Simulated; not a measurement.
# Random start for liquid MgCl2 (102 atoms), the frame at 390 fs of a trajectory, stage 'melting at 1650 K' (instantaneous temperature 1904 K)

The starting structure: 102 atoms (34 Mg, 68 Cl) packed at random in a cube at 1.64 g/cm³ and pushed apart as soft spheres, cations and anions kept from their own kind; a start for melting by ab initio MD, not an equilibrated structure. The density is the measured one of the melt at 1100 K (1.6438 g/cm³).

This is the frame at 390 fs of a trajectory, stage 'melting at 1650 K' (instantaneous temperature 1904 K). Method: Kohn-Sham DFT, PBE+D3(BJ), PAW (set soft_2), plane waves; cutoff 420 eV, Γ point, fermi-dirac smearing of 0.142 eV; density 1.64 g/cm³.

Cell vectors (Å):

```
14.843 0.000 0.000
0.000 14.843 0.000
0.000 0.000 14.843
```

Positions (Å):

```
1 Mg 11.860 7.447 11.549
2 Mg 2.228 5.540 1.761
3 Mg 0.306 11.939 5.029
4 Mg 0.283 8.162 0.206
5 Mg 4.058 4.985 11.813
6 Mg 7.805 11.703 1.402
7 Mg 9.295 14.559 13.751
8 Mg 9.392 3.942 1.790
9 Mg 6.013 3.157 2.923
10 Mg 6.949 4.828 8.950
11 Mg 8.827 8.903 4.353
12 Mg 2.842 8.255 8.661
13 Mg 2.976 13.834 11.387
14 Mg 0.317 11.772 13.431
15 Mg 10.267 6.404 8.651
16 Mg 4.355 1.024 4.168
17 Mg 13.267 13.799 7.249
18 Mg 10.579 14.641 5.180
19 Mg 10.956 8.909 1.501
20 Mg 5.612 11.556 8.761
21 Mg 1.529 4.302 8.944
22 Mg 1.262 14.183 2.033
23 Mg 7.445 13.221 5.492
24 Mg 4.631 7.849 2.049
25 Mg 14.340 4.375 12.125
26 Mg 4.871 8.568 12.159
27 Mg 10.923 11.004 13.444
28 Mg 11.967 2.125 13.666
29 Mg 6.689 5.160 12.917
30 Mg 6.348 14.442 10.499
31 Mg 0.601 5.814 5.335
32 Mg 13.969 8.592 7.341
33 Mg 12.825 2.041 3.161
34 Mg 4.666 10.833 5.258
35 Cl 9.020 5.047 7.365
36 Cl 4.922 5.599 1.543
37 Cl 9.876 6.394 10.803
38 Cl 6.627 11.526 3.335
39 Cl 13.073 12.218 14.443
40 Cl 2.693 7.760 11.147
41 Cl 10.606 1.695 3.857
42 Cl 3.504 14.221 2.351
43 Cl 7.277 7.280 11.451
44 Cl 0.768 11.921 2.923
45 Cl 4.459 6.289 13.670
46 Cl 1.683 2.757 7.076
47 Cl 7.738 3.488 10.548
48 Cl 12.906 11.659 7.734
49 Cl 14.408 9.511 5.039
50 Cl 5.900 8.825 0.519
51 Cl 6.221 1.982 1.003
52 Cl 6.398 8.234 3.813
53 Cl 3.645 10.770 2.997
54 Cl 7.566 12.674 9.403
55 Cl 6.728 1.764 4.639
56 Cl 3.650 3.048 3.846
57 Cl 7.838 5.085 0.381
58 Cl 1.351 13.606 14.659
59 Cl 9.912 1.921 0.031
60 Cl 6.501 10.382 6.856
61 Cl 4.323 13.378 9.486
62 Cl 8.266 14.340 3.453
63 Cl 0.800 8.988 8.930
64 Cl 9.646 12.655 6.148
65 Cl 7.869 0.650 11.808
66 Cl 0.873 14.809 11.322
67 Cl 4.830 14.413 12.468
68 Cl 1.856 4.619 11.098
69 Cl 8.703 9.720 14.031
70 Cl 13.265 6.655 6.047
71 Cl 14.380 4.219 4.183
72 Cl 2.495 6.361 3.996
73 Cl 7.364 13.344 14.671
74 Cl 12.915 13.358 4.135
75 Cl 14.537 2.403 13.669
76 Cl 2.075 11.590 11.729
77 Cl 4.904 3.517 9.918
78 Cl 14.082 6.595 12.117
79 Cl 13.371 8.752 1.758
80 Cl 11.361 2.606 11.623
81 Cl 0.330 1.246 2.885
82 Cl 4.831 13.318 5.839
83 Cl 5.238 3.459 12.996
84 Cl 12.087 4.028 1.667
85 Cl 11.785 0.913 7.332
86 Cl 0.750 13.411 7.109
87 Cl 8.833 8.198 6.489
88 Cl 5.139 10.162 10.453
89 Cl 3.487 10.394 7.473
90 Cl 2.542 8.145 1.208
91 Cl 5.576 6.900 8.551
92 Cl 13.794 4.293 9.420
93 Cl 10.006 7.238 2.396
94 Cl 12.337 7.930 8.915
95 Cl 10.474 13.084 12.470
96 Cl 11.535 8.541 13.369
97 Cl 14.737 9.516 13.448
98 Cl 0.277 5.757 0.279
99 Cl 8.005 4.189 3.467
100 Cl 2.348 6.239 7.319
101 Cl 10.086 10.657 2.783
102 Cl 12.165 0.505 1.176
```

Q: Give the force on every atom.

Columns: atom, fx, fy, fz (forces in eV/Å).

```
1 0.740 -1.181 -1.907
2 0.433 0.481 0.062
3 -1.273 -0.042 1.641
4 0.127 -1.191 1.775
5 -0.437 -0.466 -1.274
6 0.090 -0.316 -0.161
7 -1.345 1.035 0.142
8 1.253 -0.330 -1.341
9 -0.316 0.530 -0.809
10 -0.828 0.754 -0.327
11 -0.692 -0.525 -0.799
12 1.812 -0.545 -0.050
13 -1.747 -0.257 0.234
14 0.761 1.280 -0.050
15 0.623 0.530 -1.550
16 0.658 -2.121 -0.280
17 -0.029 0.825 -0.295
18 0.528 -0.347 -0.244
19 1.262 0.745 -0.841
20 0.034 -0.336 -1.017
21 -0.799 -0.993 -2.573
22 -0.612 -0.594 0.082
23 -0.432 -0.335 -1.308
24 1.080 0.604 1.301
25 -0.005 -1.898 -0.679
26 0.382 -1.014 -0.018
27 -0.099 -0.039 0.341
28 1.158 -0.410 1.707
29 1.741 0.664 0.571
30 -0.351 -0.469 0.738
31 -0.049 -0.023 0.582
32 0.042 0.407 -1.140
33 0.431 0.101 -1.312
34 -0.011 -0.078 -0.814
35 -0.573 -0.490 0.290
36 -1.107 -1.040 1.198
37 1.013 -0.168 1.062
38 0.454 0.010 0.731
39 -1.073 -0.645 -0.312
40 1.057 0.143 0.051
41 0.140 0.496 0.449
42 1.120 0.877 1.098
43 -2.001 -0.282 1.288
44 0.212 0.517 -1.452
45 0.035 1.570 -1.253
46 -0.021 0.739 0.785
47 1.316 0.575 0.670
48 -0.479 -0.921 0.201
49 0.410 0.641 0.909
50 0.413 0.874 -1.344
51 -0.129 -0.136 0.305
52 0.209 -0.063 0.306
53 0.386 -0.811 1.410
54 0.212 0.457 -0.044
55 -1.504 -0.832 1.105
56 -0.304 1.214 -0.402
57 0.313 0.267 -1.241
58 -0.077 -0.346 -0.666
59 -1.349 0.007 -0.692
60 0.378 0.707 -0.505
61 -0.141 0.644 -0.948
62 0.548 -0.807 0.600
63 -1.751 0.615 0.013
64 -0.288 0.223 0.238
65 0.919 -0.098 0.567
66 0.376 0.003 -0.222
67 0.644 0.316 0.341
68 -0.221 -0.177 1.558
69 1.169 1.446 0.772
70 0.576 0.111 0.375
71 -0.149 -0.694 -0.562
72 -0.172 -0.038 -0.203
73 0.642 -0.055 0.130
74 -0.449 0.440 1.370
75 -0.859 1.072 -0.617
76 -0.164 -0.161 0.348
77 -1.284 0.811 -0.901
78 -0.749 0.838 -0.110
79 -0.310 0.013 -0.195
80 0.136 0.340 -0.377
81 -0.231 0.349 0.311
82 0.796 0.279 -0.131
83 -0.031 -1.354 0.570
84 -0.931 -0.119 0.024
85 0.161 -1.194 -0.770
86 0.195 -0.160 -1.023
87 0.749 0.082 0.143
88 -0.080 -0.674 1.068
89 -0.519 -0.161 -0.242
90 -1.435 -0.057 -0.637
91 -0.038 -0.411 0.041
92 0.879 0.119 0.656
93 -1.067 -1.146 1.163
94 -1.067 -0.232 1.047
95 0.186 -0.370 -0.353
96 -0.111 1.233 1.351
97 0.074 0.456 -1.526
98 0.628 -0.244 0.431
99 0.249 0.991 1.158
100 -0.519 -0.120 0.338
101 -0.564 0.262 0.058
102 1.021 -0.177 -0.187
```

The program warns that the dispersion model switches its C6 values near this geometry, which can put artefacts into forces and pressure. Only the Γ point is sampled, in a cell whose shortest periodic width is 15 Å.

The r.m.s. force component is 0.786 eV/Å; the longest force, 2.87 eV/Å, acts on Mg21. The energy lies 553.6 meV/atom below that of the first step of this run.

Run time: 3.1 min on 1 × NVIDIA GB200 with 32 threads of Arm Neoverse V2, shared host (dynamics of 390 steps, PBE+D3(BJ), MgCl2, 102 atoms, k-mesh 1×1×1, cutoff 420 eV).

[Logs are printed without paths, hosts, clocks, repeated set-up lines and the standing remarks that a program may print on its own settings, such as how far it seeks lower states.]

[Hosts, paths, dates, database ids (printed as entryN), source tags and the programs' standing remarks are cut or masked in the printed files.]
